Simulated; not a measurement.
# W(110) / 1 layer V(110) / W(110): conductance against the span of the transmission's k-mesh

Aim: how far does the span of the transmission's k-mesh move the conductance of W(110) / 1 layer V(110) / W(110), and what does each rung cost?

Main program and level: unnamed code; plane-wave DFT, PBE, PAW files; ballistic transport by layer matching (Landauer), zero bias.

### 1. The starting structure

The cell holds 10 atoms: 9 W and 1 V. Its edges and angles: a = 2.741 Å, b = 2.741 Å, c = 22.097 Å, α = 90.0°, β = 90.0°, γ = 109.5°. It derives from W and V. Regions: lead, 9 atoms (9 W); films, 1 atom (1 V). The structure is stacked along c, and the current runs across the ab planes.

### 2. Rung 1

This rung of a ladder sets the span of the transmission's k-mesh to 10 Å, coarser than advised. Energies from -0.27 to 0.27 eV in steps of 0.036 eV cover the slope of the Fermi function at 300 K, so the program can form a conductance.

input.yaml

```yaml
crystal:
  lattice:
    - [1.5824, -2.2378515411, 0.0]
    - [1.5824, 2.2378515411, 0.0]
    - [0.0, 0.0, 22.0968007151]
  atoms:
    - { symbol: W, position: [0.0, 0.0, 0.0506374558] }
    - { symbol: W, position: [0.5, 0.5, 0.1519123675] }
    - { symbol: W, position: [0.0, 0.0, 0.2531872792] }
    - { symbol: W, position: [0.5, 0.5, 0.3544621909] }
    - { symbol: V, position: [0.0, 0.0, 0.4493625442] }
    - { symbol: W, position: [0.5, 0.5, 0.5442628974] }
    - { symbol: W, position: [0.0, 0.0, 0.6455378091] }
    - { symbol: W, position: [0.5, 0.5, 0.7468127208] }
    - { symbol: W, position: [0.0, 0.0, 0.8480876325] }
    - { symbol: W, position: [0.5, 0.5, 0.9493625442] }
kpoints:
  mp_grid: { grid: [12, 12, 2] }
hamiltonian:
  xc: pbe
scf:
  occupations: { method: fermi_dirac, width: 0.1 }
output:
  transmission: { leads: [[0, 1]], kmesh: [4, 4], e_range: [-0.27, 0.27], de: 0.036 }
```

Command:

```console
$ dft run input.yaml --threads 4 --pin off --max-ram 8192MiB --backend cpu --events-out ev --progress --plain --runs-dir out
```

Numbers of over 12 decimals in the logs are rounded to 6 here.

The log of the run:

```text
Engine: dft, x86_64-unknown-linux-gnu
Pseudopotentials: kind: paw
Pseudopotential: W, paw, valence charge 14, recommended cutoff 420 eV (normal), W.paw
Pseudopotential: V, paw, valence charge 13, recommended cutoff 420 eV (normal), V.paw
Functional definition: PBE
  parameter kappa = 0.804
  parameter beta = 0.066725
  exchange = pbe_x(kappa = kappa, mu = beta*pi^2/3)
  correlation = pbe_c(beta = beta)
Crystal: 10 atoms, lattice volume = 156.497 Å³
Basis set: ecut = 420 eV, 3103 PW (Γ)
Bands: 84, of which v1, the nominal top of the filled ones, is band 70 counted from 1 (69 counted from 0)
Symmetry: 8 space group operations
Space group: Cmmm (ITA 65), of the structure as read, at distance tolerance 5.4e-5 Å
k-points: 86 of 288
Non-local potential: W, projectors of the file, l = 0: 3, l = 1: 2, l = 2: 2, l = 3: 1
Non-local potential: V, projectors of the file, l = 0: 3, l = 1: 2, l = 2: 3, l = 3: 1
PAW form: soft (Blöchl's): semilocal exchange-correlation on the pseudo side does not see the compensation charge
PAW one-centre angular grid: W, 590 points (default); XC on 64 Gauss nodes
PAW one-centre angular grid: V, 590 points (default); XC on 64 Gauss nodes
Initial density: superposition of atomic densities (neutral atoms: chi_scale 0, normalization atom), corrected by the library's trained network
Initial wavefunctions: pseudopotential atomic-orbital guess
Functional: x = pbe(κ = 0.804, μ = 0.219515), c = pbe(β = 0.066725)
SCF iter   1: F=—  HF=-96376.090323 eV  |F-HF|=—  |Δ(HF+E_count)|=         —  Δρ=6.17e-3  dr2=1.40e0  ethr=1.77e-3  ⟨swp⟩=4.2  Hψ=26234  notcnv=0
preconditioner: auto → Kerker (q_TF=auto, 2.675 Å⁻¹)  [metal: Δε(μ)=0.002 eV  Ē_g=5.049 eV  σ=0.100 eV  W_gap=0.00  n_scr=46 (ndim 8)  ℏωp=22.8 eV  f_vac=0.000  D(μ)=4.86/eV (n_scr^D=16)]
SCF iter   2: F=—  HF=-96376.077740 eV  |F-HF|=—  |Δ(HF+E_count)|=   1.26e-2  Δρ=3.18e-3  dr2=5.88e-1  ethr=1.01e-3  ⟨swp⟩=1.0  Hψ=8346  notcnv=0  defer=1
SCF iter   3: F=—  HF=-96376.070114 eV  |F-HF|=—  |Δ(HF+E_count)|=   7.63e-3  Δρ=4.68e-4  dr2=1.35e-2  ethr=4.23e-4  ⟨swp⟩=1.0  Hψ=7198  notcnv=0  defer=1
SCF iter   4: F=—  HF=-96376.069881 eV  |F-HF|=—  |Δ(HF+E_count)|=   2.33e-4  Δρ=1.81e-4  dr2=3.64e-4  ethr=9.69e-6  ⟨swp⟩=1.0  Hψ=7197  notcnv=0  defer=1
SCF iter   5: F=—  HF=-96376.069867 eV  |F-HF|=—  |Δ(HF+E_count)|=   1.39e-5  Δρ=4.91e-5  dr2=2.80e-5  ethr=2.62e-7  ⟨swp⟩=1.9  Hψ=7707  notcnv=0  defer=1
SCF iter   6: F=—  HF=-96376.069843 eV  |F-HF|=—  |Δ(HF+E_count)|=   2.36e-5  Δρ=1.11e-5  dr2=1.52e-6  ethr=2.02e-8  ⟨swp⟩=1.8  Hψ=7771  notcnv=0  defer=1
SCF iter   7: F=—  HF=-96376.069843 eV  |F-HF|=—  |Δ(HF+E_count)|=   4.71e-8  Δρ=3.15e-6  dr2=1.84e-7  ethr=7.19e-11  ⟨swp⟩=6.2  Hψ=19607  notcnv=0
SCF iter   8: F=-96376.069843 eV  HF=-96376.069843 eV  |F-HF|=1.28e-8  |Δ(HF+E_count)|=   9.71e-9  Δρ=9.25e-7  dr2=1.32e-8  ethr=7.19e-11  ⟨swp⟩=2.0  Hψ=13235  notcnv=0
SCF 1 converged in 8 iterations: F = -96376.069843 eV  dr2 = 1.32e-8
  greatest PAW one-centre occupation: 1.000 electrons in one spin orbital (limit 2), on the V atom at site 4 (counted from 0), in its partial waves of l = 0
transmission: 28 of 266 steps passed
transmission: 54 of 266 steps passed
[...]
transmission: 266 of 266 steps passed
SCF converged after 8 iterations
Free energy (F): -96376.069843 eV
Harris-Foulkes:  -96376.069843 eV  (|F-HF|=1.28e-8)
Internal energy: -96375.908183 eV  (E = F + TS)
E sigma→0 (E₀):  -96375.989013 eV
Entropy (-TS):   -0.161660 eV (-16.166 meV/atom)
Fermi energy:    21.935534 eV
--- Per-component energies (eV) ---
  E_band       = -879.621473
  E_kinetic    = 4388.952152
  E_local      = -6324.041957  (includes V_loc(G=0)·N_el)
  E_nonlocal   = -42.394294
  E_hartree    = 2367.970710
  E_xc         = -2534.485300
  E_vxc        = -2316.613337  (∫ρ·V_xc dr)
  E_paw        = -78174.520594  (= ΣΔE_a)
  E_vpaw       = -1321.465475  (= ΣTr[D̂ρ^β])
  E_aug_tail   = -0.000251  (compensation charges beyond the density's cutoff)
  E_ewald      = -16057.388648
  E_smearing   = -0.161660  (= −TS)
  E_closure    = -0.000000  (closes the sum)
  Σ components = -96376.069843   (vs F -96376.069843, Δ=0.00e0)
--- Band table (eV; the first three rows and the last of 86) ---
  k-point 0: bands = [... 66 lower, 21.2776, 21.3996, 21.5768, 21.8484, 21.8628, 21.9302, 22.5928, 22.6871, ... 10 higher]
  k-point 1: bands = [... 66 lower, 21.0666, 21.0900, 21.8398, 21.8483, 21.8876, 21.8939, 22.3823, 22.8787, ... 10 higher]
  k-point 2: bands = [... 66 lower, 21.1923, 21.3575, 21.4433, 21.6176, 21.7772, 21.9658, 22.4825, 22.9115, ... 10 higher]
  k-point 85: bands = [... 66 lower, 22.2624, 22.2801, 22.7526, 22.7959, 23.8608, 23.8971, 23.9006, 23.9333, ... 10 higher]
--- Transmission ---
  basis      : 63 plane waves across, 38 finite elements along
  points     : 7, standing for a mesh of 4 x 4
  filling    : by the input's occupations and mesh, since the crystals that have channels conduct as metals do. If one of these is a semiconductor, that mesh has misplaced its level
  energies   : 16 from -0.270000 to 0.270000 eV about the Fermi level, 0.036000 eV apart; the leads are filled to 0.000000 eV, and channels, transmission and decay are at 0.018000 eV
  crystal 0  : W1, at the sites [0, 1], period 2.2379 Å, over 20.14 Å; its Hamiltonian steps by up to 3.5 meV
    offset         : up to 0.0000 Å between an atom of the period and one for which it stands
    filled         : 31.1 meV over the level at which it is neutral
    channels       : 8.750000e-1 a spin
    conductance    : 9.7832e14 S/m² at 300 K; may be off by some 0.0 % by where its bands' edges are placed, 213.2 % from the k-mesh, 1.4 % from the distance to neutral
    slowest decay  : 0.0630 /Å at (0.5000, 0.2500)
  junction   : crystal 0 to crystal 0, -0.70 to 19.16 Å
    transmission   : 6.853678e-1 a spin
    conductance    : 7.3619e14 S/m² at 300 K (2.1166e15 on every other point, 7.3649e14 on every other energy)
    error estimate : 0.0 % from the energy spacing and 0.0 % from band edges of the leads and from resonances (wavevectors taken as independent; lower de), 285.4 % from the k-mesh, 0.6 % from the steps of its leads' Hamiltonians or their offsets (lay more layers), 2.9 % from the distance to neutral
    resistance     : 3.3606e-4 Ω µm² beyond half of each lead's own
```

Wall time 18 s (4 threads of Intel Xeon Platinum 8488C (Sapphire Rapids), shared host); peak memory 1.1 GiB; 67 s of CPU time.

The run finished; it serves as a test, and its numbers are not taken as the result.

### 3. Rung 2

This rung of a ladder sets the span of the transmission's k-mesh to 20 Å, coarser than advised.

input.yaml, as its differences from that of step 2:

```diff
@@ -23,2 +23,2 @@
 output:
-  transmission: { leads: [[0, 1]], kmesh: [4, 4], e_range: [-0.27, 0.27], de: 0.036 }
+  transmission: { leads: [[0, 1]], kmesh: [8, 8], e_range: [-0.27, 0.27], de: 0.036 }
```

The log of the run:

```text
[...]
Crystal: 10 atoms, lattice volume = 156.497 Å³
Basis set: ecut = 420 eV, 3103 PW (Γ)
Bands: 84, of which v1, the nominal top of the filled ones, is band 70 counted from 1 (69 counted from 0)
Symmetry: 8 space group operations
[...]
k-points: 86 of 288
[...]
SCF iter   1: F=—  HF=-96376.090323 eV  |F-HF|=—  |Δ(HF+E_count)|=         —  Δρ=6.17e-3  dr2=1.40e0  ethr=1.77e-3  ⟨swp⟩=4.2  Hψ=26234  notcnv=0
[...]
SCF iter   8: F=-96376.069843 eV  HF=-96376.069843 eV  |F-HF|=1.28e-8  |Δ(HF+E_count)|=   9.71e-9  Δρ=9.25e-7  dr2=1.32e-8  ethr=7.19e-11  ⟨swp⟩=2.0  Hψ=13235  notcnv=0
SCF 1 converged in 8 iterations: F = -96376.069843 eV  dr2 = 1.32e-8
[...]
transmission: 80 of 798 steps passed
transmission: 160 of 798 steps passed
[...]
transmission: 798 of 798 steps passed
SCF converged after 8 iterations
Free energy (F): -96376.069843 eV
[...]
Internal energy: -96375.908183 eV  (E = F + TS)
E sigma→0 (E₀):  -96375.989013 eV
Entropy (-TS):   -0.161660 eV (-16.166 meV/atom)
Fermi energy:    21.935534 eV
[...]
--- Band table (eV; the first three rows and the last of 86) ---
  k-point 0: bands = [... 66 lower, 21.2776, 21.3996, 21.5768, 21.8484, 21.8628, 21.9302, 22.5928, 22.6871, ... 10 higher]
  k-point 1: bands = [... 66 lower, 21.0666, 21.0900, 21.8398, 21.8483, 21.8876, 21.8939, 22.3823, 22.8787, ... 10 higher]
  k-point 2: bands = [... 66 lower, 21.1923, 21.3575, 21.4433, 21.6176, 21.7772, 21.9658, 22.4825, 22.9115, ... 10 higher]
  k-point 85: bands = [... 66 lower, 22.2624, 22.2801, 22.7526, 22.7959, 23.8608, 23.8971, 23.9006, 23.9333, ... 10 higher]
--- Transmission ---
  basis      : 63 plane waves across, 38 finite elements along
  points     : 21, standing for a mesh of 8 x 8
[...]
filled         : 21.8 meV over the level at which it is neutral
    channels       : 5.937500e-1 a spin
[...]
slowest decay  : 0.0618 /Å at (-0.2500, 0.1250)
  junction   : crystal 0 to crystal 0, -0.70 to 19.16 Å
    transmission   : 4.168869e-1 a spin
[...]
resistance     : 7.4606e-4 Ω µm² beyond half of each lead's own
```

It took 20 s on 4 threads; peak memory 1.1 GiB; 74 s of CPU time.

The run finished; it serves as a test, and its numbers are not taken as the result.

### 4. Rung 3

This rung of a ladder sets the span of the transmission's k-mesh to 35 Å.

input.yaml, as its differences from that of step 3:

```diff
@@ -23,2 +23,6 @@
 output:
-  transmission: { leads: [[0, 1]], kmesh: [8, 8], e_range: [-0.27, 0.27], de: 0.036 }
+  transmission:
+    leads: [[0, 1]]
+    kmesh: [14, 14]
+    e_range: [-0.27, 0.27]
+    de: 0.036
```

The log of the run:

```text
[...]
Crystal: 10 atoms, lattice volume = 156.497 Å³
Basis set: ecut = 420 eV, 3103 PW (Γ)
Bands: 84, of which v1, the nominal top of the filled ones, is band 70 counted from 1 (69 counted from 0)
Symmetry: 8 space group operations
[...]
k-points: 86 of 288
[...]
SCF iter   1: F=—  HF=-96376.090323 eV  |F-HF|=—  |Δ(HF+E_count)|=         —  Δρ=6.17e-3  dr2=1.40e0  ethr=1.77e-3  ⟨swp⟩=4.2  Hψ=26234  notcnv=0
[...]
SCF iter   8: F=-96376.069843 eV  HF=-96376.069843 eV  |F-HF|=1.28e-8  |Δ(HF+E_count)|=   9.71e-9  Δρ=9.25e-7  dr2=1.32e-8  ethr=7.19e-11  ⟨swp⟩=2.0  Hψ=13235  notcnv=0
SCF 1 converged in 8 iterations: F = -96376.069843 eV  dr2 = 1.32e-8
[...]
transmission: 218 of 2166 steps passed
transmission: 434 of 2166 steps passed
[...]
transmission: 2166 of 2166 steps passed
SCF converged after 8 iterations
Free energy (F): -96376.069843 eV
[...]
Internal energy: -96375.908183 eV  (E = F + TS)
E sigma→0 (E₀):  -96375.989013 eV
Entropy (-TS):   -0.161660 eV (-16.166 meV/atom)
Fermi energy:    21.935534 eV
[...]
--- Band table (eV; the first three rows and the last of 86) ---
  k-point 0: bands = [... 66 lower, 21.2776, 21.3996, 21.5768, 21.8484, 21.8628, 21.9302, 22.5928, 22.6871, ... 10 higher]
  k-point 1: bands = [... 66 lower, 21.0666, 21.0900, 21.8398, 21.8483, 21.8876, 21.8939, 22.3823, 22.8787, ... 10 higher]
  k-point 2: bands = [... 66 lower, 21.1923, 21.3575, 21.4433, 21.6176, 21.7772, 21.9658, 22.4825, 22.9115, ... 10 higher]
  k-point 85: bands = [... 66 lower, 22.2624, 22.2801, 22.7526, 22.7959, 23.8608, 23.8971, 23.9006, 23.9333, ... 10 higher]
--- Transmission ---
  basis      : 63 plane waves across, 38 finite elements along
  points     : 57, standing for a mesh of 14 x 14
[...]
filled         : 121.6 meV under the level at which it is neutral
    channels       : 8.061224e-1 a spin
[...]
slowest decay  : 0.0408 /Å at (0.5000, 0.2143)
  junction   : crystal 0 to crystal 0, -0.70 to 19.16 Å
    transmission   : 6.205272e-1 a spin
[...]
resistance     : 3.5684e-4 Ω µm² beyond half of each lead's own
```

Wall time 38 s (4 threads); peak memory 1.1 GiB.

This run has no spin polarisation, although V can carry a moment.

This step gave:

```yaml
free_energy: -96376.0698 eV
energy_at_zero_smearing: -96375.9890 eV
fermi_energy: 21.94 eV
cell_area: 7.082 Å²
step_of_the_lead_s_potential: 3.5 meV
ballistic_conductance_of_the_lead: 8.98e14 S/m²
estimated_errors_of_the_lead_s_conductance: 0, 27.1, 9.6 % (band edges, k-mesh, distance from neutral)
lead_conductance_per_cell: 0.8213 G₀
conductance_of_the_junction: 6.80e14 S/m²
junction_conductance_per_cell: 0.6219 G₀
estimated_errors_of_the_junction_s_conductance: 0.1, 0, 24.3, 1, 3.3 % (energy step, band edges, k-mesh, leads' steps, distance from neutral)
area_resistance_that_the_stack_adds_contact_term_taken_off_spin_by_spin: 0.3568 fΩ m²
```

Per spin. The transmission, zone mean by energy, zero at the Fermi level:

```csv
energy (eV),"transmission, zone mean"
-0.270,0.600
-0.234,0.606
-0.198,0.612
-0.162,0.626
-0.126,0.632
-0.090,0.630
-0.054,0.628
-0.018,0.627
0.018,0.621
0.054,0.610
0.090,0.612
0.126,0.601
0.162,0.591
0.198,0.575
0.234,0.582
0.270,0.568
```

The lead's potential steps by 3.5 meV from period to period, small in itself. The program estimates the junction's conductance to 24 % from the k-mesh, 3.3 % from the leads' distance from neutral and 1 % from their steps.

### 5. Rung 4

This rung of a ladder sets the span of the transmission's k-mesh to 60 Å.

input.yaml, as its differences from that of step 4:

```diff
@@ -25,3 +25,3 @@
     leads: [[0, 1]]
-    kmesh: [14, 14]
+    kmesh: [24, 24]
     e_range: [-0.27, 0.27]
```

The log of the run:

```text
[...]
Crystal: 10 atoms, lattice volume = 156.497 Å³
Basis set: ecut = 420 eV, 3103 PW (Γ)
Bands: 84, of which v1, the nominal top of the filled ones, is band 70 counted from 1 (69 counted from 0)
Symmetry: 8 space group operations
[...]
k-points: 86 of 288
[...]
--- Transmission ---
  basis      : 63 plane waves across, 38 finite elements along
  points     : 157, standing for a mesh of 24 x 24
[...]
filled         : 78.0 meV under the level at which it is neutral
    channels       : 8.055556e-1 a spin
[...]
slowest decay  : 0.0426 /Å at (0.3333, 0.1250)
  junction   : crystal 0 to crystal 0, -0.70 to 19.16 Å
    transmission   : 5.473806e-1 a spin
[...]
resistance     : 5.0486e-4 Ω µm² beyond half of each lead's own
[key lines of the parts left out:]
SCF converged after 8 iterations
Free energy (F): -96376.069843 eV
Fermi energy:    21.935534 eV
```

Wall time 69 s (4 threads); peak memory 1.1 GiB; 3.9 min of CPU time.

Numbers from this step:

- ballistic conductance of the lead: 8.61e14 S/m²
- estimated errors of the lead's conductance: 0, 9.9, 3.3 % (band edges, k-mesh, distance from neutral)
- lead conductance per cell: 0.7870 G₀
- conductance of the junction: 6.00e14 S/m²
- junction conductance per cell: 0.5485 G₀
- estimated errors of the junction's conductance: 0.2, 0, 12, 1.2, 0 % (energy step, band edges, k-mesh, leads' steps, distance from neutral)
- area resistance that the stack adds (contact term taken off, spin by spin): 0.5049 fΩ m²

Per spin. Transmission, zone mean against energy, zero at the Fermi level:

```csv
energy (eV),"transmission, zone mean"
-0.270,0.547
-0.234,0.536
-0.198,0.538
-0.162,0.533
-0.126,0.542
-0.090,0.549
-0.054,0.548
-0.018,0.551
0.018,0.547
0.054,0.545
0.090,0.549
0.126,0.550
0.162,0.552
0.198,0.560
0.234,0.574
0.270,0.591
```

The conductance of the junction is 6.0e14 S/m², 12 % under the 6.8e14 S/m² of the last finished run, within the error estimates, leads' steps apart, of 24 and 12 %.

(Continued in part 2 of 2.)

[Logs are printed without paths, hosts, clocks, repeated set-up lines and the standing remarks that a program may print on its own settings, such as how far it seeks lower states.]

[Hosts, paths, dates, database ids (printed as entryN), source tags and the programs' standing remarks are cut or masked in the printed files.]
